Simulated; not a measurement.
**Al(111) / 3 layers Cd(0001) / Al(111): conductance against the smearing width**

Aim: how far does the smearing width move the conductance of Al(111) / 3 layers Cd(0001) / Al(111), and what does each rung cost?

Main program and level: unnamed code; plane-wave DFT, PBE, PAW files; ballistic transport by layer matching (Landauer), zero bias.

**1. The structure**

The cell holds 11 atoms: 8 Al and 3 Cd. Its edges and angles: a = 2.862 Å, b = 2.862 Å, c = 27.823 Å, α = 90.0°, β = 90.0°, γ = 120.0°. It derives from Al and Cd. Regions: lead, 8 atoms (8 Al); films, 3 atoms (3 Cd). The structure is stacked along c, and the current runs across the ab planes.

**2. Rung 1**

This rung of a ladder sets the smearing width to 0.4 eV, coarser than advised. Energies from -0.27 to 0.27 eV in steps of 0.036 eV cover the slope of the Fermi function at 300 K, so the program can form a conductance.

The input, input.yaml:

```yaml
crystal:
  lattice:
    - [2.862347037, 0.0, 0.0]
    - [-1.4311735185, 2.4788652485, 0.0]
    - [0.0, 0.0, 27.8232768639]
  atoms:
    - { symbol: Al, position: [0.0, 0.0, 0.0419989454] }
    - { symbol: Al, position: [0.3333333333, 0.6666666667, 0.1259968361] }
    - { symbol: Al, position: [0.6666666667, 0.3333333333, 0.2099947268] }
    - { symbol: Al, position: [0.0, 0.0, 0.2939926175] }
    - { symbol: Cd, position: [0.3333333333, 0.6666666667, 0.3906610419] }
    - { symbol: Cd, position: [0.6666666667, 0.3333333333, 0.5] }
    - { symbol: Cd, position: [0.3333333333, 0.6666666667, 0.6093389581] }
    - { symbol: Al, position: [0.6666666667, 0.3333333333, 0.7060073825] }
    - { symbol: Al, position: [0.0, 0.0, 0.7900052732] }
    - { symbol: Al, position: [0.3333333333, 0.6666666667, 0.8740031639] }
    - { symbol: Al, position: [0.6666666667, 0.3333333333, 0.9580010546] }
kpoints:
  mp_grid: { grid: [13, 13, 1] }
hamiltonian:
  xc: pbe
scf:
  occupations: { method: fermi_dirac, width: 0.4 }
output:
  transmission:
    leads: [[0, 1]]
    kmesh: [20, 20]
    e_range: [-0.27, 0.27]
    de: 0.036
```

Started as:

```sh
$ dft run input.yaml --threads 4 --pin off --max-ram 8192MiB --backend cpu --events-out ev --progress --plain --runs-dir out
```

Numbers of over 12 decimals in the logs are rounded to 6 here.

The program printed:

```text
band count auto-derived: 60 (N_el = 84.0; filled up to band 42; 53 by the electrons, moments and atoms)
Engine: dft, x86_64-unknown-linux-gnu
Pseudopotentials: kind: paw
Pseudopotential: Al, paw, valence charge 3, recommended cutoff 420 eV (normal), Al.paw
Pseudopotential: Cd, paw, valence charge 20, recommended cutoff 420 eV (normal), Cd.paw
Functional definition: PBE
  parameter kappa = 0.804
  parameter beta = 0.066725
  exchange = pbe_x(kappa = kappa, mu = beta*pi^2/3)
  correlation = pbe_c(beta = beta)
Crystal: 11 atoms, lattice volume = 197.417 Å³
Basis set: ecut = 420 eV, 3873 PW (Γ)
Bands: 60, of which v1, the nominal top of the filled ones, is band 42 counted from 1 (41 counted from 0)
Symmetry: 6 space group operations
Space group: P3m1 (ITA 156), of the structure as read, at distance tolerance 5.8e-5 Å
k-points: 21 of 169 (time reversal used)
Non-local potential: Al, projectors of the file, l = 0: 2, l = 1: 2, l = 2: 1
Non-local potential: Cd, projectors of the file, l = 0: 3, l = 1: 2, l = 2: 2, l = 3: 1
PAW form: soft (Blöchl's): semilocal exchange-correlation on the pseudo side does not see the compensation charge
PAW one-centre angular grid: Al, 110 points (default); XC on 64 Gauss nodes
PAW one-centre angular grid: Cd, 590 points (default); XC on 64 Gauss nodes
Initial density: superposition of atomic densities (neutral atoms: chi_scale 0, normalization atom), corrected by the library's trained network
Initial wavefunctions: pseudopotential atomic-orbital guess
Functional: x = pbe(κ = 0.804, μ = 0.219515), c = pbe(β = 0.066725)
SCF iter   1: F=—  HF=-29064.007990 eV  |F-HF|=—  |Δ(HF+E_count)|=         —  Δρ=1.77e-3  dr2=3.34e-1  ethr=1.77e-3  ⟨swp⟩=9.0  Hψ=5709  notcnv=0
preconditioner: auto → Kerker (q_TF=auto, 2.366 Å⁻¹)  [metal: Δε(μ)=0.010 eV  Ē_g=10.661 eV  σ=0.400 eV  W_gap=0.01  n_scr=20 (ndim 8)  ℏωp=20.5 eV  f_vac=0.000  D(μ)=4.27/eV (n_scr^D=16)]
SCF iter   2: F=—  HF=-29064.004811 eV  |F-HF|=—  |Δ(HF+E_count)|=   3.18e-3  Δρ=1.04e-3  dr2=1.30e-1  ethr=3.98e-4  ⟨swp⟩=1.0  Hψ=1449  notcnv=0
SCF iter   3: F=—  HF=-29064.001777 eV  |F-HF|=—  |Δ(HF+E_count)|=   3.03e-3  Δρ=3.36e-4  dr2=3.93e-3  ethr=1.54e-4  ⟨swp⟩=1.0  Hψ=1260  notcnv=0
SCF iter   4: F=—  HF=-29064.001644 eV  |F-HF|=—  |Δ(HF+E_count)|=   1.33e-4  Δρ=8.95e-5  dr2=1.76e-4  ethr=4.67e-6  ⟨swp⟩=1.0  Hψ=1260  notcnv=0
SCF iter   5: F=—  HF=-29064.001643 eV  |F-HF|=—  |Δ(HF+E_count)|=   7.80e-7  Δρ=3.50e-5  dr2=2.02e-5  ethr=2.09e-7  ⟨swp⟩=1.3  Hψ=1294  notcnv=0
SCF iter   6: F=—  HF=-29064.001768 eV  |F-HF|=—  |Δ(HF+E_count)|=   1.25e-4  Δρ=9.70e-6  dr2=8.73e-7  ethr=2.41e-8  ⟨swp⟩=1.3  Hψ=1302  notcnv=0
SCF iter   7: F=—  HF=-29064.001768 eV  |F-HF|=—  |Δ(HF+E_count)|=   1.12e-7  Δρ=2.28e-6  dr2=1.07e-7  ethr=1.19e-10  ⟨swp⟩=7.1  Hψ=3910  notcnv=0
SCF iter   8: F=-29064.001768 eV  HF=-29064.001768 eV  |F-HF|=1.12e-8  |Δ(HF+E_count)|=   1.00e-8  Δρ=8.01e-7  dr2=1.17e-8  ethr=1.19e-10  ⟨swp⟩=2.1  Hψ=2059  notcnv=0
SCF 1 converged in 8 iterations: F = -29064.001768 eV  dr2 = 1.17e-8
  greatest PAW one-centre occupation: 1.000 electrons in one spin orbital (limit 2), on the Cd atom at site 4 (counted from 0), in its partial waves of l = 0
transmission: 159 of 1540 steps passed
transmission: 315 of 1540 steps passed
[...]
transmission: 1540 of 1540 steps passed
SCF converged after 8 iterations
Free energy (F): -29064.001768 eV
Harris-Foulkes:  -29064.001768 eV  (|F-HF|=1.12e-8)
Internal energy: -29061.764595 eV  (E = F + TS)
E sigma→0 (E₀):  -29062.883182 eV
Entropy (-TS):   -2.237173 eV (-203.379 meV/atom)
Fermi energy:    10.131735 eV
--- Per-component energies (eV) ---
  E_band       = -1324.020073
  E_kinetic    = 1698.057855
  E_local      = -74647.727510  (includes V_loc(G=0)·N_el)
  E_nonlocal   = 178.077826
  E_hartree    = 36994.299003
  E_xc         = -850.215956
  E_vxc        = -899.597103  (∫ρ·V_xc dr)
  E_paw        = -15983.278732  (= ΣΔE_a)
  E_vpaw       = -1641.413798  (= ΣTr[D̂ρ^β])
  E_aug_tail   = 0.000020  (compensation charges beyond the density's cutoff)
  E_ewald      = 23549.022900
  E_smearing   = -2.237173  (= −TS)
  E_closure    = -0.000000  (closes the sum)
  Σ components = -29064.001768   (vs F -29064.001768, Δ=0.00e0)
--- Band table (eV; the first three rows and the last of 21) ---
  k-point 0: bands = [... 38 lower, 6.8739, 7.1234, 9.4652, 9.5173, 12.2068, 12.3685, 15.1433, 15.4897, ... 14 higher]
  k-point 1: bands = [... 38 lower, 6.9953, 7.2983, 9.6065, 9.6688, 12.3544, 12.4977, 15.2836, 15.6043, ... 14 higher]
  k-point 2: bands = [... 38 lower, 7.3645, 7.8014, 10.0210, 10.1177, 12.7698, 12.8706, 15.3948, 15.7253, ... 14 higher]
  k-point 20: bands = [... 38 lower, 8.5179, 8.6920, 8.8217, 9.2135, 9.4132, 9.7695, 10.1811, 10.5432, ... 14 higher]
--- Transmission ---
  basis      : 61 plane waves across, 35 finite elements along
  points     : 44, standing for a mesh of 20 x 20
  filling    : by the input's occupations and mesh, since the crystals that have channels conduct as metals do. If one of these is a semiconductor, that mesh has misplaced its level
  energies   : 16 from -0.270000 to 0.270000 eV about the Fermi level, 0.036000 eV apart; the leads are filled to 0.000000 eV, and channels, transmission and decay are at 0.018000 eV
  crystal 0  : Al1, at the sites [0, 1], period 2.3371 Å, over 18.70 Å; its Hamiltonian steps by up to 1.1 meV
    offset         : up to 0.0000 Å between an atom of the period and one for which it stands
    filled         : 47.4 meV under the level at which it is neutral
    channels       : 1.322500e0 a spin
    conductance    : 1.4415e15 S/m² at 300 K; may be off by some 0.0 % by where its bands' edges are placed, 6.3 % from the k-mesh, 1.5 % from the distance to neutral
    slowest decay  : 0.0277 /Å at (0.3500, 0.3000)
  junction   : crystal 0 to crystal 0, 0.70 to 26.18 Å
    transmission   : 5.708156e-1 a spin
    conductance    : 6.0236e14 S/m² at 300 K (5.7076e14 on every other point, 5.9914e14 on every other energy)
    error estimate : 0.5 % from the energy spacing and 0.0 % from band edges of the leads and from resonances (wavevectors taken as independent; lower de), 8.6 % from the k-mesh, 0.4 % from the steps of its leads' Hamiltonians or their offsets (lay more layers), 0.3 % from the distance to neutral
    resistance     : 9.6640e-4 Ω µm² beyond half of each lead's own
```

Wall time 27 s (4 threads of Intel Xeon Platinum 8175M at 2.50GHz (Skylake/Cascade Lake), shared host); peak memory 0.69 GiB; 95 s of CPU time.

The column dr2 measures how far the density is from self-consistency, as an energy; F and HF (Harris–Foulkes) agree once it is small.

The run finished; it serves as a test, and its numbers are not taken as the result.

**3. Rung 2**

This rung of a ladder sets the smearing width to 0.2 eV, coarser than advised.

Edit input.yaml of step 2 so:

```diff
@@ -22,3 +22,3 @@
 scf:
-  occupations: { method: fermi_dirac, width: 0.4 }
+  occupations: { method: fermi_dirac, width: 0.2 }
 output:
```

The program printed:

```text
[...]
Crystal: 11 atoms, lattice volume = 197.417 Å³
Basis set: ecut = 420 eV, 3873 PW (Γ)
Bands: 55, of which v1, the nominal top of the filled ones, is band 42 counted from 1 (41 counted from 0)
[... 1 set-up line as in the run before ...]
[...]
k-points: 21 of 169 (time reversal used)
[...]
SCF iter   1: F=—  HF=-29063.161167 eV  |F-HF|=—  |Δ(HF+E_count)|=         —  Δρ=1.96e-3  dr2=4.81e-1  ethr=1.77e-3  ⟨swp⟩=9.1  Hψ=5064  notcnv=0  defer=5
[...]
SCF iter   7: F=-29063.154838 eV  HF=-29063.154838 eV  |F-HF|=8.42e-8  |Δ(HF+E_count)|=   1.18e-7  Δρ=2.45e-6  dr2=9.49e-8  ethr=1.19e-10  ⟨swp⟩=6.4  Hψ=3750  notcnv=0
SCF 1 converged in 7 iterations: F = -29063.154838 eV  dr2 = 9.49e-8
[...]
transmission: 159 of 1540 steps passed
transmission: 315 of 1540 steps passed
[...]
transmission: 1540 of 1540 steps passed
SCF converged after 7 iterations
Free energy (F): -29063.154838 eV
[...]
Internal energy: -29062.581545 eV  (E = F + TS)
E sigma→0 (E₀):  -29062.868192 eV
Entropy (-TS):   -0.573293 eV (-52.118 meV/atom)
Fermi energy:    10.141949 eV
[...]
--- Band table (eV; the first three rows and the last of 21) ---
  k-point 0: bands = [... 38 lower, 6.8732, 7.1231, 9.4648, 9.5169, 12.2064, 12.3682, 15.1418, 15.4904, ... 9 higher]
  k-point 1: bands = [... 38 lower, 6.9947, 7.2979, 9.6062, 9.6683, 12.3540, 12.4974, 15.2822, 15.6050, ... 9 higher]
  k-point 2: bands = [... 38 lower, 7.3640, 7.8011, 10.0209, 10.1169, 12.7695, 12.8704, 15.3962, 15.7315, ... 9 higher]
  k-point 20: bands = [... 38 lower, 8.5219, 8.6944, 8.8225, 9.2125, 9.4160, 9.7656, 10.1772, 10.5412, ... 9 higher]
--- Transmission ---
  basis      : 61 plane waves across, 35 finite elements along
  points     : 44, standing for a mesh of 20 x 20
[...]
filled         : 48.3 meV under the level at which it is neutral
    channels       : 1.322500e0 a spin
[...]
slowest decay  : 0.0282 /Å at (0.3500, 0.3000)
  junction   : crystal 0 to crystal 0, 0.70 to 26.18 Å
    transmission   : 5.699444e-1 a spin
[...]
resistance     : 9.6392e-4 Ω µm² beyond half of each lead's own
```

Wall time 27 s (4 threads); peak memory 0.64 GiB.

The run finished; it serves as a test, and its numbers are not taken as the result.

**4. Rung 3**

This rung of a ladder sets the smearing width to 0.1 eV.

Edit input.yaml of step 3 so:

```diff
@@ -22,3 +22,3 @@
 scf:
-  occupations: { method: fermi_dirac, width: 0.2 }
+  occupations: { method: fermi_dirac, width: 0.1 }
 output:
```

The program printed:

```text
[...]
Crystal: 11 atoms, lattice volume = 197.417 Å³
Basis set: ecut = 420 eV, 3873 PW (Γ)
Bands: 53, of which v1, the nominal top of the filled ones, is band 42 counted from 1 (41 counted from 0)
[... 1 set-up line as in the run before ...]
[...]
k-points: 21 of 169 (time reversal used)
[...]
SCF iter   1: F=—  HF=-29062.946656 eV  |F-HF|=—  |Δ(HF+E_count)|=         —  Δρ=2.08e-3  dr2=6.30e-1  ethr=1.77e-3  ⟨swp⟩=10.5  Hψ=4846  notcnv=0  defer=3
[...]
SCF iter   8: F=-29062.939754 eV  HF=-29062.939754 eV  |F-HF|=2.32e-8  |Δ(HF+E_count)|=   1.03e-8  Δρ=9.01e-7  dr2=2.39e-8  ethr=1.19e-10  ⟨swp⟩=7.8  Hψ=3087  notcnv=0
SCF 1 converged in 8 iterations: F = -29062.939754 eV  dr2 = 2.39e-8
[...]
transmission: 159 of 1540 steps passed
transmission: 315 of 1540 steps passed
[...]
transmission: 1540 of 1540 steps passed
SCF converged after 8 iterations
Free energy (F): -29062.939754 eV
[...]
Internal energy: -29062.797832 eV  (E = F + TS)
E sigma→0 (E₀):  -29062.868793 eV
Entropy (-TS):   -0.141922 eV (-12.902 meV/atom)
Fermi energy:    10.129308 eV
[...]
--- Band table (eV; the first three rows and the last of 21) ---
  k-point 0: bands = [... 38 lower, 6.8729, 7.1234, 9.4648, 9.5168, 12.2062, 12.3683, 15.1412, 15.4908, ... 7 higher]
  k-point 1: bands = [... 38 lower, 6.9943, 7.2982, 9.6062, 9.6682, 12.3537, 12.4976, 15.2816, 15.6054, ... 7 higher]
  k-point 2: bands = [... 38 lower, 7.3637, 7.8013, 10.0210, 10.1167, 12.7693, 12.8705, 15.3971, 15.7354, ... 7 higher]
  k-point 20: bands = [... 38 lower, 8.5243, 8.6954, 8.8221, 9.2112, 9.4173, 9.7631, 10.1745, 10.5404, ... 7 higher]
--- Transmission ---
  basis      : 61 plane waves across, 35 finite elements along
  points     : 44, standing for a mesh of 20 x 20
[...]
filled         : 69.4 meV under the level at which it is neutral
    channels       : 1.322500e0 a spin
[...]
slowest decay  : 0.0379 /Å at (0.3500, 0.3000)
  junction   : crystal 0 to crystal 0, 0.70 to 26.18 Å
    transmission   : 5.658428e-1 a spin
[...]
resistance     : 9.7238e-4 Ω µm² beyond half of each lead's own
```

Run time: 25 s. Hardware: 4 threads; peak memory 0.64 GiB; 92 s of CPU time.

This step gave:

```yaml
free_energy: -29062.9398 eV
energy_at_zero_smearing: -29062.8688 eV
fermi_energy: 10.13 eV
cell_area: 7.095 Å²
step_of_the_lead_s_potential: 8.6 meV
ballistic_conductance_of_the_lead: 1.43e15 S/m²
estimated_errors_of_the_lead_s_conductance: 0, 6.2, 2.1 % (band edges, k-mesh, distance from neutral)
lead_conductance_per_cell: 1.314 G₀
conductance_of_the_junction: 5.99e14 S/m²
junction_conductance_per_cell: 0.5486 G₀
estimated_errors_of_the_junction_s_conductance: 0.5, 0, 8.7, 3.4, 0.4 % (energy step, band edges, k-mesh, leads' steps, distance from neutral)
area_resistance_that_the_stack_adds_contact_term_taken_off_spin_by_spin: 0.9724 fΩ m²
```

Per spin. Table of transmission, zone mean by energy, zero at the Fermi level:

```csv
energy (eV),"transmission, zone mean"
-0.270,0.554
-0.234,0.548
-0.198,0.560
-0.162,0.545
-0.126,0.564
-0.090,0.539
-0.054,0.530
-0.018,0.529
0.018,0.566
0.054,0.560
0.090,0.534
0.126,0.534
0.162,0.559
0.198,0.534
0.234,0.545
0.270,0.559
```

The lead's potential steps by 8.6 meV from period to period, small in itself. The program estimates the junction's conductance to 8.7 % from the k-mesh, 0.4 % from the leads' distance from neutral and 3.4 % from their steps.

**5. Rung 4**

This rung of a ladder sets the smearing width to 0.05 eV.

Edit input.yaml of step 4 so:

```diff
@@ -22,3 +22,3 @@
 scf:
-  occupations: { method: fermi_dirac, width: 0.1 }
+  occupations: { method: fermi_dirac, width: 0.05 }
 output:
```

The program printed:

```text
[...]
Crystal: 11 atoms, lattice volume = 197.417 Å³
Basis set: ecut = 420 eV, 3873 PW (Γ)
Bands: 53, of which v1, the nominal top of the filled ones, is band 42 counted from 1 (41 counted from 0)
[... 1 set-up line as in the run before ...]
[...]
k-points: 21 of 169 (time reversal used)
[...]
--- Transmission ---
  basis      : 61 plane waves across, 35 finite elements along
  points     : 44, standing for a mesh of 20 x 20
[...]
filled         : 93.3 meV under the level at which it is neutral
    channels       : 1.322500e0 a spin
[...]
slowest decay  : 0.0464 /Å at (0.3500, 0.3000)
  junction   : crystal 0 to crystal 0, 0.70 to 26.18 Å
    transmission   : 5.663328e-1 a spin
[...]
resistance     : 9.8341e-4 Ω µm² beyond half of each lead's own
[key lines of the parts left out:]
SCF converged after 8 iterations
Free energy (F): -29062.887753 eV
Fermi energy:    10.113995 eV
```

Elapsed: 27 s, on 4 threads; peak memory 0.64 GiB.

This step gave:

```yaml
free_energy: -29062.8878 eV
energy_at_zero_smearing: -29062.8715 eV
fermi_energy: 10.11 eV
step_of_the_lead_s_potential: 14.4 meV
estimated_errors_of_the_lead_s_conductance: 0, 6.1, 2.6 % (band edges, k-mesh, distance from neutral)
lead_conductance_per_cell: 1.307 G₀
conductance_of_the_junction: 5.94e14 S/m²
junction_conductance_per_cell: 0.5437 G₀
estimated_errors_of_the_junction_s_conductance: 0.2, 0, 9.2, 6.4, 0.1 % (energy step, band edges, k-mesh, leads' steps, distance from neutral)
area_resistance_that_the_stack_adds_contact_term_taken_off_spin_by_spin: 0.9834 fΩ m²
```

The conductance of the junction is 5.9e14 S/m², 0.88 % under the 6.0e14 S/m² of the last finished run, within the error estimates, leads' steps apart, of 8.7 and 9.2 %.

**6. Rung 5**

This rung of a ladder sets the smearing width to 0.025 eV.

Edit input.yaml of step 5 so:

```diff
@@ -22,3 +22,3 @@
 scf:
-  occupations: { method: fermi_dirac, width: 0.05 }
+  occupations: { method: fermi_dirac, width: 0.025 }
 output:
```

The program printed:

```text
[...]
Crystal: 11 atoms, lattice volume = 197.417 Å³
Basis set: ecut = 420 eV, 3873 PW (Γ)
Bands: 53, of which v1, the nominal top of the filled ones, is band 42 counted from 1 (41 counted from 0)
[... 1 set-up line as in the run before ...]
[...]
k-points: 21 of 169 (time reversal used)
[...]
--- Transmission ---
  basis      : 61 plane waves across, 35 finite elements along
  points     : 44, standing for a mesh of 20 x 20
[...]
filled         : 99.5 meV under the level at which it is neutral
    channels       : 1.292500e0 a spin
[...]
slowest decay  : 0.0483 /Å at (0.3500, 0.3000)
  junction   : crystal 0 to crystal 0, 0.70 to 26.18 Å
    transmission   : 5.382110e-1 a spin
[...]
resistance     : 9.8552e-4 Ω µm² beyond half of each lead's own
[key lines of the parts left out:]
SCF converged after 9 iterations
Free energy (F): -29062.876333 eV
Fermi energy:    10.112102 eV
```

Elapsed: 28 s, on 4 threads; peak memory 0.63 GiB.

This step gave:

```yaml
free_energy: -29062.8763 eV
energy_at_zero_smearing: -29062.8729 eV
step_of_the_lead_s_potential: 17.5 meV
ballistic_conductance_of_the_lead: 1.42e15 S/m²
estimated_errors_of_the_lead_s_conductance: 0, 6.1, 2.8 % (band edges, k-mesh, distance from neutral)
lead_conductance_per_cell: 1.305 G₀
conductance_of_the_junction: 5.93e14 S/m²
junction_conductance_per_cell: 0.5427 G₀
estimated_errors_of_the_junction_s_conductance: 0.1, 0, 9.4, 6.7, 0.1 % (energy step, band edges, k-mesh, leads' steps, distance from neutral)
area_resistance_that_the_stack_adds_contact_term_taken_off_spin_by_spin: 0.9855 fΩ m²
```

Per spin. Table of transmission, zone mean by energy, zero at the Fermi level:

```csv
energy (eV),"transmission, zone mean"
-0.270,0.555
-0.234,0.550
-0.198,0.547
-0.162,0.564
-0.126,0.552
-0.090,0.557
-0.054,0.534
-0.018,0.546
0.018,0.538
0.054,0.563
0.090,0.542
0.126,0.531
0.162,0.535
0.198,0.544
0.234,0.532
0.270,0.550
```

The conductance of the junction is 5.9e14 S/m², 0.19 % under the 5.9e14 S/m² of the last finished run, within the error estimates, leads' steps apart, of 9.2 and 9.4 %.

**7. Cost and result by level**

Times are for 4 threads of Intel Xeon Platinum 8175M at 2.50GHz (Skylake/Cascade Lake), shared host. Results by setting:

```csv
no.,rung (eV),conductance of the junction (S/m²),"area resistance that the stack adds (contact term taken off, spin by spin) (fΩ m²)",time,memory (GiB)
1,0.025,5.93e14,0.9855,28 s,0.63
2,0.05,5.94e14,0.9834,27 s,0.64
3,0.1,5.99e14,0.9724,25 s,0.64
```

The runs together. Transmission, zone mean against energy, zero at the Fermi level:

```csv
energy (eV),0.025,0.05,0.1
-0.270,0.555,0.556,0.554
-0.234,0.550,0.550,0.548
-0.198,0.547,0.548,0.560
-0.162,0.564,0.555,0.545
-0.126,0.552,0.555,0.564
-0.090,0.557,0.554,0.539
-0.054,0.534,0.530,0.530
-0.018,0.546,0.529,0.529
0.018,0.538,0.566,0.566
0.054,0.563,0.565,0.560
0.090,0.542,0.537,0.534
0.126,0.531,0.532,0.534
0.162,0.535,0.539,0.559
0.198,0.544,0.541,0.534
0.234,0.532,0.532,0.545
0.270,0.550,0.551,0.559
```

**8. Results**

| Item | Value |
| --- | --- |
| conductance, smearing width 0.1 | 0.5990×10¹⁵ S/m² |
| conductance, smearing width 0.05 | 0.5938×10¹⁵ S/m² |
| conductance, smearing width 0.025 | 0.5927×10¹⁵ S/m² |

**Reading.** Over the ladder the conductance spans 1.8 %. Distance from the last rung (0.025, 28 s): 0.4: 1.6 % in 27 s; 0.2: 1.8 % in 27 s; 0.1: 1.1 % in 25 s; 0.05: 0.19 % in 27 s. From 0.4 on, every rung lies within 2 % of the last, and the time hardly differs. That rung is coarser than advised, so other results of it aren't to be trusted. The area resistance, a difference of two terms and so more sensitive, spans 0.972 to 0.986 fΩ m² over the rungs at advised settings. The last rung is a reference, not a proven limit, and errors from the settings that all rungs share don't show in this ladder. Among the rungs at advised settings, the program's error estimate for the conductance, leads' steps apart, is near 9.4 %. Cd(0001) is compressed by 3.9 % in plane to fit Al(111), at its own atomic volume.

[Logs are printed without paths, hosts, clocks, repeated set-up lines and the standing remarks that a program may print on its own settings, such as how far it seeks lower states.]

[Hosts, paths, dates, database ids (printed as entryN), source tags and the programs' standing remarks are cut or masked in the printed files.]
